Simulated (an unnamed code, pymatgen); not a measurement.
# From a powder pattern to the unit cell

A single-phase powder gives the lines below with Cr Kα (mean) X-rays, λ = 2.291 Å. Its formula is LiCu2Se2.

The pattern is calculated, not measured: kinematic powder X-ray diffraction, neutral independent atoms without anomalous dispersion, Lorentz-polarisation factor of an unpolarised beam without monochromator (pymatgen; no thermal factor). Listed are lines of intensity 0.1 or more between 10° and 150°.

| 2θ (°) | I |
| --- | --- |
| 20.081 | 100.0 |
| 37.922 | 53.0 |
| 40.814 | 0.2 |
| 48.144 | 36.8 |
| 52.548 | 0.6 |
| 56.818 | 30.3 |
| 63.072 | 4.2 |
| 64.906 | 12.9 |
| 68.597 | 77.8 |
| 77.515 | 30.3 |
| 81.060 | 11.1 |
| 86.505 | 12.5 |
| 86.598 | 7.3 |
| 88.434 | 11.4 |
| 89.711 | 11.2 |
| 91.546 | 0.2 |
| 96.693 | 13.7 |
| 109.326 | 5.9 |
| 111.083 | 10.9 |
| 111.382 | 0.4 |
| 115.277 | 4.0 |
| 121.319 | 2.6 |
| 124.584 | 22.5 |
| 128.933 | 9.3 |
| 136.424 | 17.8 |
| 139.155 | 58.9 |
| 141.148 | 8.2 |
| 144.173 | 0.5 |

Q: What are the crystal system, the lattice parameters and the possible space groups?

A cell with tetragonal axes accounts for every line: 1/d² = (h² + k²)/a² + l²/c². Least squares over the listed lines gives 1/a² = 0.074667 and 1/c² = 0.005791 Å⁻².

```
 2θ (°)  1/d² obs     hkl  1/d² calc
 20.081   0.02316     002    0.02316
 37.922   0.08046     101    0.08046
 40.814   0.09266     004    0.09266
 48.144   0.12679     103    0.12679
 52.548   0.14933     110    0.14933
 56.818   0.17250     112    0.17250
 63.072   0.20848     006    0.20848
 64.906   0.21944     105    0.21945
 68.597   0.24199     114    0.24199
 77.515   0.29867     200    0.29867
 81.060   0.32183     202    0.32183
 86.505   0.35782     116    0.35782
 86.598   0.35844     107    0.35844
 88.434   0.37063     008    0.37064
 89.711   0.37913     211    0.37913
 91.546   0.39133     204    0.39133
 96.693   0.42546     213    0.42546
109.326   0.50715     206    0.50715
111.083   0.51812     215    0.51812
111.382   0.51997     118    0.51997
115.277   0.54375     109    0.54375
121.319   0.57912  0 0 10    0.57912
124.584   0.59734     220    0.59734
128.933   0.62050     222    0.62050
136.424   0.65710     217    0.65710
139.155   0.66930     208    0.66930
141.148   0.67780     301    0.67780
144.173   0.69000     224    0.69000
```

Cell: a = 3.6596 Å, c = 13.1406 Å; volume 176.0 Å³.

All indices obey h+k+l=2n, so the lattice is body-centred (I). The space group sets no further condition on zones or rows. Absences alone leave I4, I-4, I4/m, I422, I4mm, I-4m2, I-42m and I4/mmm; intensities must choose among them.

In the model, 2 formula units of LiCu2Se2 fill the cell, 17.6 Å³ a site, density 5.51 g/cm³.

The structure behind the pattern is LiCu₂Se₂ in I4/mmm (no. 139):

```
site  atom    x    y       z
  4e    Se  1/2  1/2  0.1271
  4d    Cu  1/2    0     1/4
  2a    Li    0    0       0
```

A made-up structure: cell and coordinates come from a PBEsol relaxation of a made-up starting structure.

Measured cost of the runs behind these results (LiCu2Se2), all on 4 threads of Arm Neoverse V1, shared host:

| program | run | level | atoms | k-mesh | cutoff | wall time |
| --- | --- | --- | --- | --- | --- | --- |
| pymatgen | X-ray powder pattern | – | – | – | – | 1.4 s |
| unnamed code | cell relaxation | PBEsol, spin-polarised | 5 | 10×10×10 | 420 eV | 93 s |

[Logs are printed without paths, hosts, clocks, repeated set-up lines and the standing remarks that a program may print on its own settings, such as how far it seeks lower states.]

[A formula made up here can match a known compound.]
